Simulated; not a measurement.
**Simulated STM of Pt(100)-p(2x2)-Te, hollow site**

Wanted: filled- and empty-state images of Pt(100)-p(2x2)-Te, hollow site.

Method: plane-wave DFT, PBEsol, built-in PAW, in the first sound run; inputs show where later runs differ.

Report form: the programs' logs are mostly left out.

### 1. The starting structure

The cell holds 17 atoms: 16 Pt and 1 Te. Cell: a = 5.544 Å, b = 5.544 Å, c = 24.872 Å, α = 90.0°, β = 90.0°, γ = 90.0°. Vacuum lies along c.

### 2. Relaxation

The structure is relaxed first, because levels and dipoles at a surface follow the positions of the outer atoms.

input.yaml reads:

```yaml
crystal:
  lattice:
    - [5.5437171645, 0.0, 0.0]
    - [0.0, 5.5437171645, 0.0]
    - [0.0, 0.0, 24.8715581839]
  atoms:
    - { symbol: Pt, position: [0.25, 0.25, 0.3417558296] }
    - { symbol: Pt, position: [0.25, 0.75, 0.3417558296] }
    - { symbol: Pt, position: [0.75, 0.25, 0.3417558296] }
    - { symbol: Pt, position: [0.75, 0.75, 0.3417558296] }
    - { symbol: Pt, position: [0.0, 0.0, 0.4205607032] }
    - { symbol: Pt, position: [0.0, 0.5, 0.4205607032] }
    - { symbol: Pt, position: [0.5, 0.0, 0.4205607032] }
    - { symbol: Pt, position: [0.5, 0.5, 0.4205607032] }
    - { symbol: Pt, position: [0.25, 0.25, 0.4993655769] }
    - { symbol: Pt, position: [0.25, 0.75, 0.4993655769] }
    - { symbol: Pt, position: [0.75, 0.25, 0.4993655769] }
    - { symbol: Pt, position: [0.75, 0.75, 0.4993655769] }
    - { symbol: Pt, position: [0.0, 0.0, 0.5781704505] }
    - { symbol: Pt, position: [0.0, 0.5, 0.5781704505] }
    - { symbol: Pt, position: [0.5, 0.0, 0.5781704505] }
    - { symbol: Pt, position: [0.5, 0.5, 0.5781704505] }
    - { symbol: Te, position: [0.25, 0.25, 0.6582441704] }
kpoints:
  mp_grid: { grid: [5, 5, 1] }
hamiltonian:
  xc: pbesol
scf:
  occupations: { method: fermi_dirac, width: 0.1 }
  convergence: { dr2_threshold: 1.0e-08 }
efield:
  axis: 3
  dipole_correction: true
  ramp_position: 0.97
  ramp_width: 0.06
relax:
  f_tol: 0.015
  max_steps: 90
  constraints: [{ sites: [0, 1, 2, 3, 4, 5, 6, 7] }]
output:
  write_potential: true
  write_density: true
  volumetric_format: npy
```

Run with:

```sh
> dft run input.yaml --threads 4 --pin off --max-ram 12288MiB --backend cpu --events-out ev --progress --plain --runs-dir out
```

It took 2.8 min on 4 threads of Arm Neoverse V1, shared host; peak memory 2.9 GiB.

The steps of the relaxation:

```
step  energy less that of the first step (eV)  largest force component (eV/Å)
   1                                   0.0000                          2.6167
   2                                  -0.4467                          0.9594
   3                                  -0.5110                          0.3131
   4                                  -0.5200                          0.0187
   5                                  -0.5201                          0.0023
```

The run keeps the 8 symmetry operations that it works with, so distortions that break them were not tested.

The atoms that moved most (Å):

```
atom      dx      dy      dz  length
Te17   0.000   0.000  -0.326   0.326
Pt13  -0.036  -0.036   0.003   0.052
Pt15   0.036  -0.036   0.003   0.052
Pt14  -0.036   0.036   0.003   0.052
Pt16   0.036   0.036   0.003   0.052
 Pt9   0.000   0.000  -0.030   0.030
Pt12   0.000   0.000   0.025   0.025
Pt10   0.000   0.000  -0.016   0.016
```

Numbers from this step:

| Quantity | Value |
| --- | --- |
| energy at zero smearing | -205036.9766 eV |
| work function, upper face | 4.555 eV |
| work function, lower face | 5.787 eV |
| dipole along the normal | 0.2091 e·Å |
| step between the vacuum levels | -1.231 eV |

The relaxation took 5 steps and lowered the energy by 0.52 eV; the largest force on the free atoms ends at 0.0023 eV/Å.

The work function of the upper face is 4.56 eV.

### 3. Band densities for the images

This step: plane-wave DFT, PBEsol, built-in PAW; Tersoff-Hamann images.

In the Tersoff-Hamann model the current follows the density of the states between the Fermi level and the bias, at the tip's place. That density is a faint tail, so the mesh is dense, empty bands are added and converged tightly, and narrow windows give the spectrum.

input.yaml reads:

```yaml
crystal:
  lattice:
    - [5.5437171645, 0.0, 0.0]
    - [0.0, 5.5437171645, 0.0]
    - [0.0, 0.0, 24.8715581839]
  atoms:
    - { symbol: Pt, position: [0.25, 0.25, 0.3417558296] }
    - { symbol: Pt, position: [0.25, 0.75, 0.3417558296] }
    - { symbol: Pt, position: [0.75, 0.25, 0.3417558296] }
    - { symbol: Pt, position: [0.75, 0.75, 0.3417558296] }
    - { symbol: Pt, position: [0.0, 0.0, 0.4205607032] }
    - { symbol: Pt, position: [0.0, 0.5, 0.4205607032] }
    - { symbol: Pt, position: [0.5, 0.0, 0.4205607032] }
    - { symbol: Pt, position: [0.5, 0.5, 0.4205607032] }
    - { symbol: Pt, position: [0.25, 0.25, 0.4981521202] }
    - { symbol: Pt, position: [0.25, 0.75, 0.4987025504] }
    - { symbol: Pt, position: [0.75, 0.25, 0.4987025504] }
    - { symbol: Pt, position: [0.75, 0.75, 0.5003875709] }
    - { symbol: Pt, position: [-0.0065630936, -0.0065630936, 0.5783067644] }
    - { symbol: Pt, position: [-0.0065630936, 0.5065630936, 0.5783067644] }
    - { symbol: Pt, position: [0.5065630936, -0.0065630936, 0.5783067644] }
    - { symbol: Pt, position: [0.5065630936, 0.5065630936, 0.5783067644] }
    - { symbol: Te, position: [0.25, 0.25, 0.6451503341] }
kpoints:
  mp_grid: { grid: [12, 12, 1] }
hamiltonian:
  xc: pbesol
scf:
  occupations: { method: fermi_dirac, width: 0.05 }
  convergence: { dr2_threshold: 1.0e-09 }
  n_extra_bands: 33
efield:
  axis: 3
  dipole_correction: true
  ramp_position: 0.97
  ramp_width: 0.06
output:
  band_densities:
    - { e_range: [-0.2, 0] }
    - { e_range: [-0.7, 0] }
    - { e_range: [-1.5, 0] }
    - { e_range: [0, 0.2] }
    - { e_range: [0, 0.7] }
    - { e_range: [0, 1.5] }
    - { e_range: [-2.0, -1.8] }
    - { e_range: [-1.8, -1.6] }
    - { e_range: [-1.6, -1.4] }
    - { e_range: [-1.4, -1.2] }
    - { e_range: [-1.2, -1.0] }
    - { e_range: [-1.0, -0.8] }
    - { e_range: [-0.8, -0.6] }
    - { e_range: [-0.6, -0.4] }
    - { e_range: [-0.4, -0.2] }
    - { e_range: [0.2, 0.4] }
    - { e_range: [0.4, 0.6] }
    - { e_range: [0.6, 0.8] }
    - { e_range: [0.8, 1.0] }
    - { e_range: [1.0, 1.2] }
    - { e_range: [1.2, 1.4] }
    - { e_range: [1.4, 1.6] }
    - { e_range: [1.6, 1.8] }
    - { e_range: [1.8, 2.0] }
  band_residual_tolerance: 0.0001
  dos: { projected: true, e_range: [-5, 4] }
  write_potential: true
  write_density: true
  volumetric_format: npy
```

It took 4.3 min on 4 threads; peak memory 5.4 GiB; 17 min of CPU time.

Numbers from this step:

```
energy at zero smearing        : -205037.0380 eV
work function, upper face      : 4.543 eV
work function, lower face      : 5.805 eV
dipole along the normal        : 0.2144 e·Å
decay constant at -0.2 V       : 1.209 Å⁻¹
decay constant at -0.7 V       : 1.247 Å⁻¹
decay constant at -1.5 V       : 1.286 Å⁻¹
decay constant at +0.2 V       : 1.216 Å⁻¹
decay constant at +0.7 V       : 1.135 Å⁻¹
decay constant at +1.5 V       : 1.113 Å⁻¹
step between the vacuum levels : -1.262 eV
```

Tip height over the top atom over a1 and a2. Constant current at the density 1.111e-04 e/Å^3, sample bias -0.7 V.

Ten even steps from '_' (1.53 Å) to '@' (3.09 Å):
```
--==++++******++++==--::::..______..::::
::--==============--::::..__________..::
..::::::------::::::....______________..
......................__________________
________________________________________
......................__________________
..::::::------::::::....______________..
::--==============--::::..__________..::
--==++++******++++==--::::..______..::::
==++**##########**++==--::....__....::--
++**##%%%%%%%%%%##**++==--::..__..::--==
**##%%%%@@@@@@%%%%##**++==::..__..::==++
##%%%%@@@@@@@@@@%%%%##++==::..__..::==++
##%%@@@@@@@@@@@@@@%%##**==--..__..--==**
##%%@@@@@@@@@@@@@@%%##**==--..__..--==**
##%%@@@@@@@@@@@@@@%%##**==--..__..--==**
##%%%%@@@@@@@@@@%%%%##++==::..__..::==++
**##%%%%@@@@@@%%%%##**++==::..__..::==++
++**##%%%%%%%%%%##**++==--::..__..::--==
==++**##########**++==--::....__....::--
```
Columns: a1 from 0 to 0.95; rows upwards: a2 from 0 to 0.95.

Tip height over the top atom over a1 and a2. Constant current at the density 2.634e-06 e/Å^3, sample bias -0.7 V.

Ten even steps from '_' (3.27 Å) to '@' (4.43 Å):
```
==++******##******++====--::......::--==
--==++++++++++++++==----::....__....::--
::--==============--::::..__________..::
::::--------------::::....__________....
..::::----------::::....______________..
::::--------------::::....__________....
::--==============--::::..__________..::
--==++++++++++++++==----::....__....::--
==++******##******++====--::......::--==
++**##############**++==--::::..::::--==
**####%%%%%%%%%%####**++==--::::::--==++
####%%%%@@@@@@%%%%####**++==--::--==++**
##%%%%@@@@@@@@@@%%%%##**++==------==++**
##%%@@@@@@@@@@@@@@%%##**++==------==++**
##%%@@@@@@@@@@@@@@%%####++==------==++##
##%%@@@@@@@@@@@@@@%%##**++==------==++**
##%%%%@@@@@@@@@@%%%%##**++==------==++**
####%%%%@@@@@@%%%%####**++==--::--==++**
**####%%%%%%%%%%####**++==--::::::--==++
++**##############**++==--::::..::::--==
```
Columns: a1 from 0 to 0.95; rows upwards: a2 from 0 to 0.95.

Tip height over the top atom over a1 and a2. Constant current at the density 2.358e-04 e/Å^3, sample bias -1.5 V.

Ten even steps from '_' (1.53 Å) to '@' (3.10 Å):
```
--==++++******++++==--::....______....::
::----==========----::....__________....
....::::::::::::::......______________..
__..................____________________
________________________________________
__..................____________________
....::::::::::::::......______________..
::----==========----::....__________....
--==++++******++++==--::....______....::
==++**##########**++==--::..______..::--
++**##%%%%%%%%%%##**++==--....__....--==
**##%%%%@@@@@@%%%%##**++--::..__..::--++
##%%%%@@@@@@@@@@%%%%##++==::..__..::==++
##%%@@@@@@@@@@@@@@%%##**==::..__..::==**
##%%@@@@@@@@@@@@@@%%##**==::..__..::==**
##%%@@@@@@@@@@@@@@%%##**==::..__..::==**
##%%%%@@@@@@@@@@%%%%##++==::..__..::==++
**##%%%%@@@@@@%%%%##**++--::..__..::--++
++**##%%%%%%%%%%##**++==--....__....--==
==++**##########**++==--::..______..::--
```
Columns: a1 from 0 to 0.95; rows upwards: a2 from 0 to 0.95.

Tip height over the top atom over a1 and a2. Constant current at the density 4.975e-06 e/Å^3, sample bias -1.5 V.

Ten even steps from '0' (3.23 Å) to '9' (4.45 Å):
```
45666766654432111234
34555555543321000123
23444444432210000012
22333333322100000001
12233333221100000001
22333333322100000001
23444444432210000012
34555555543321000123
45666766654432111234
56777777765432212234
67788888776543222345
77889998877654323456
78899999887654333456
78999999987654333456
78999999987754333457
78999999987654333456
78899999887654333456
77889998877654323456
67788888776543222345
56777777765432212234
```
Columns: a1 from 0 to 0.95; rows upwards: a2 from 0 to 0.95.

Density over a1 and a2. Constant height 4 Å over the top atom, sample bias +1.5 V.

Ten even steps from '_' (0.34 × 1e-5 e/Å³) to '@' (3.21 × 1e-5 e/Å³):
```
::::----======----::::....__________....
..::::::------::::::....______________..
......::::::::::......__________________
__..................____________________
__..................____________________
__..................____________________
......::::::::::......__________________
..::::::------::::::....______________..
::::----======----::::....__________....
----==++++++++++==----::....______....::
--==++**********++==--::::..........::::
==++**####%%####**++==--::..........::--
++**##%%%%@@%%%%##**++--::::......::::--
++**##%%@@@@@@%%##**++==--::......::--==
++**%%@@@@@@@@@@%%**++==--::......::--==
++**##%%@@@@@@%%##**++==--::......::--==
++**##%%%%@@%%%%##**++--::::......::::--
==++**####%%####**++==--::..........::--
--==++**********++==--::::..........::::
----==++++++++++==----::....______....::
```
Columns: a1 from 0 to 0.95; rows upwards: a2 from 0 to 0.95.

The local density of states 4 A over the top atom by energy, zero at the Fermi level; values in e/(Å³ eV):

```
energy (eV)  mean over the cell  over Te (atom 17)  over Pt (atom 13)
      -1.90              9.3e-7             3.3e-6             8.1e-7
      -1.70              2.1e-6             7.7e-6             1.8e-6
      -1.50              3.0e-6             1.1e-5             2.5e-6
      -1.30              2.9e-6             1.2e-5             2.3e-6
      -1.10              2.3e-6             8.5e-6             1.9e-6
      -0.90              3.6e-6             1.3e-5             3.0e-6
      -0.70              2.8e-6             9.9e-6             2.4e-6
      -0.50              2.7e-6             8.5e-6             2.5e-6
      -0.30              3.1e-6             1.0e-5             2.8e-6
      -0.10              6.5e-6             2.2e-5             5.7e-6
       0.10              4.7e-6             1.4e-5             4.4e-6
       0.30              6.6e-6             1.5e-5             6.4e-6
       0.50              6.4e-6             1.6e-5             6.0e-6
       0.70              1.3e-5             3.5e-5             1.3e-5
       0.90              1.6e-5             4.2e-5             1.6e-5
       1.10              5.3e-6             1.3e-5             5.2e-6
       1.30              5.4e-6             1.2e-5             5.3e-6
       1.50              1.7e-5             4.8e-5             1.6e-5
       1.70              1.9e-5             4.9e-5             1.8e-5
       1.90              2.3e-5             3.8e-5             2.3e-5
```

States from -1.5 to 0 eV. Planar mean of the window's density against height over the top atom:

```
height over the top atom (Å)  planar mean of the window's density (e/Å³)
                        1.50                                     0.00276
                        1.75                                     0.00154
                        2.00                                      8.4e-4
                        2.25                                      4.5e-4
                        2.50                                      2.4e-4
                        2.75                                      1.2e-4
                        3.00                                      6.5e-5
                        3.25                                      3.4e-5
                        3.50                                      1.8e-5
                        3.75                                      9.5e-6
                        4.00                                      5.0e-6
                        4.25                                      2.6e-6
                        4.50                                      1.4e-6
                        4.75                                      7.3e-7
                        5.00                                      3.8e-7
                        5.25                                      2.0e-7
                        5.50                                      1.1e-7
                        5.75                                      5.7e-8
                        6.00                                      3.1e-8
                        6.25                                      1.6e-8
                        6.50                                      8.8e-9
                        6.75                                      4.7e-9
                        7.00                                      2.5e-9
```

Projected DOS per atom over height of the atomic layer and energy from the Fermi level. Layers: Pt4 Pt4 Pt4 Pt4 Te from below.

Ten even steps from '_' (0.12 states/eV) to '@' (2.49 states/eV), each cell a mean:
```
__________
__________
__________
________..
__________
________..
__________
..__....--
........::
####**--..
++****==..
@@++==++__
%%====**__
##--==**..
##====**..
@@====##..
++::--**::
******##--
++##%%##::
==++++++--
====++==::
--++==**==
```
Columns: height of the atomic layer (Å) from 8.5 to 16.0 (not evenly spaced); rows upwards: energy from the Fermi level (eV) from -4.97 to 3.92.

Band density in the ca plane at fractional y = 0.250, with atoms of Pt and Te within 0.2 Å of it.

Values in Å⁻³, 8 rows by 16 columns, each cell a mean:
```
0.01 0.03 0.01 0.00 0.01 0.04 0.01 0.00 0.00 0.00 0.00 0.00 0.00 0.00 0.00 0.00
0.04 0.12 0.03 0.00 0.05 0.13 0.02 0.00 0.00 0.00 0.00 0.00 0.00 0.00 0.00 0.00
0.04 0.10 0.02 0.00 0.04 0.11 0.02 0.00 0.00 0.00 0.00 0.00 0.00 0.00 0.00 0.00
0.01 0.01 0.00 0.00 0.01 0.02 0.00 0.00 0.00 0.00 0.00 0.00 0.00 0.00 0.00 0.00
0.02 0.03 0.01 0.00 0.01 0.04 0.01 0.00 0.00 0.00 0.00 0.00 0.00 0.00 0.00 0.00
0.06 0.16 0.04 0.00 0.06 0.14 0.02 0.00 0.00 0.01 0.00 0.00 0.00 0.00 0.00 0.00
0.05 0.12 0.03 0.00 0.05 0.12 0.02 0.00 0.00 0.01 0.00 0.00 0.00 0.00 0.00 0.00
0.01 0.01 0.00 0.00 0.01 0.02 0.00 0.00 0.00 0.00 0.00 0.00 0.00 0.00 0.00 0.00
```
Columns run along c (16.0 Å, from fractional 0.29 to 0.93 of the cell), rows up along a (5.5 Å). Atoms in or near the plane, at fractional coordinates: Pt at (0.34, 0.25), Pt at (0.34, 0.75), Pt at (0.50, 0.25), Pt at (0.50, 0.75), Te at (0.65, 0.25).

Band density in the ca plane at fractional y = 0.250, with atoms of Pt and Te within 0.2 Å of it.

Ten steps, logarithmic in the rise over the least value, from '0' (0.00 Å⁻³) to '9' (0.52 Å⁻³), each cell a mean:
```
23444311222123443112211111000000000000000000
45677641111257876311111100000000000000000000
57888863001378998521111000000000000000000000
58999973001479998631000000000000000000000000
57888862001368998521111000000000000000000000
45677631121247776311111100000000000000000000
23444311222123443112211111100000000000000000
23332211222112332112111122210000000000000000
35565531121135665211111223321000000000000000
57888852111368887421112222332100000000000000
68999974101479998631012222232100000000000000
68999974101479998631012222232100000000000000
57888852111268887421112222332100000000000000
35565521221135665211111223321000000000000000
23332211222112332112111122210000000000000000
```
Columns run along c (16.0 Å, from fractional 0.29 to 0.93 of the cell), rows up along a (5.5 Å). Atoms in or near the plane, at fractional coordinates: Pt at (0.34, 0.25), Pt at (0.34, 0.75), Pt at (0.50, 0.25), Pt at (0.50, 0.75), Te at (0.65, 0.25).

[end of part 1 of 2]

[Logs are printed without paths, hosts, clocks, repeated set-up lines and the standing remarks that a program may print on its own settings, such as how far it seeks lower states.]

[Hosts, paths, dates, database ids (printed as entryN), source tags and the programs' standing remarks are cut or masked in the printed files.]
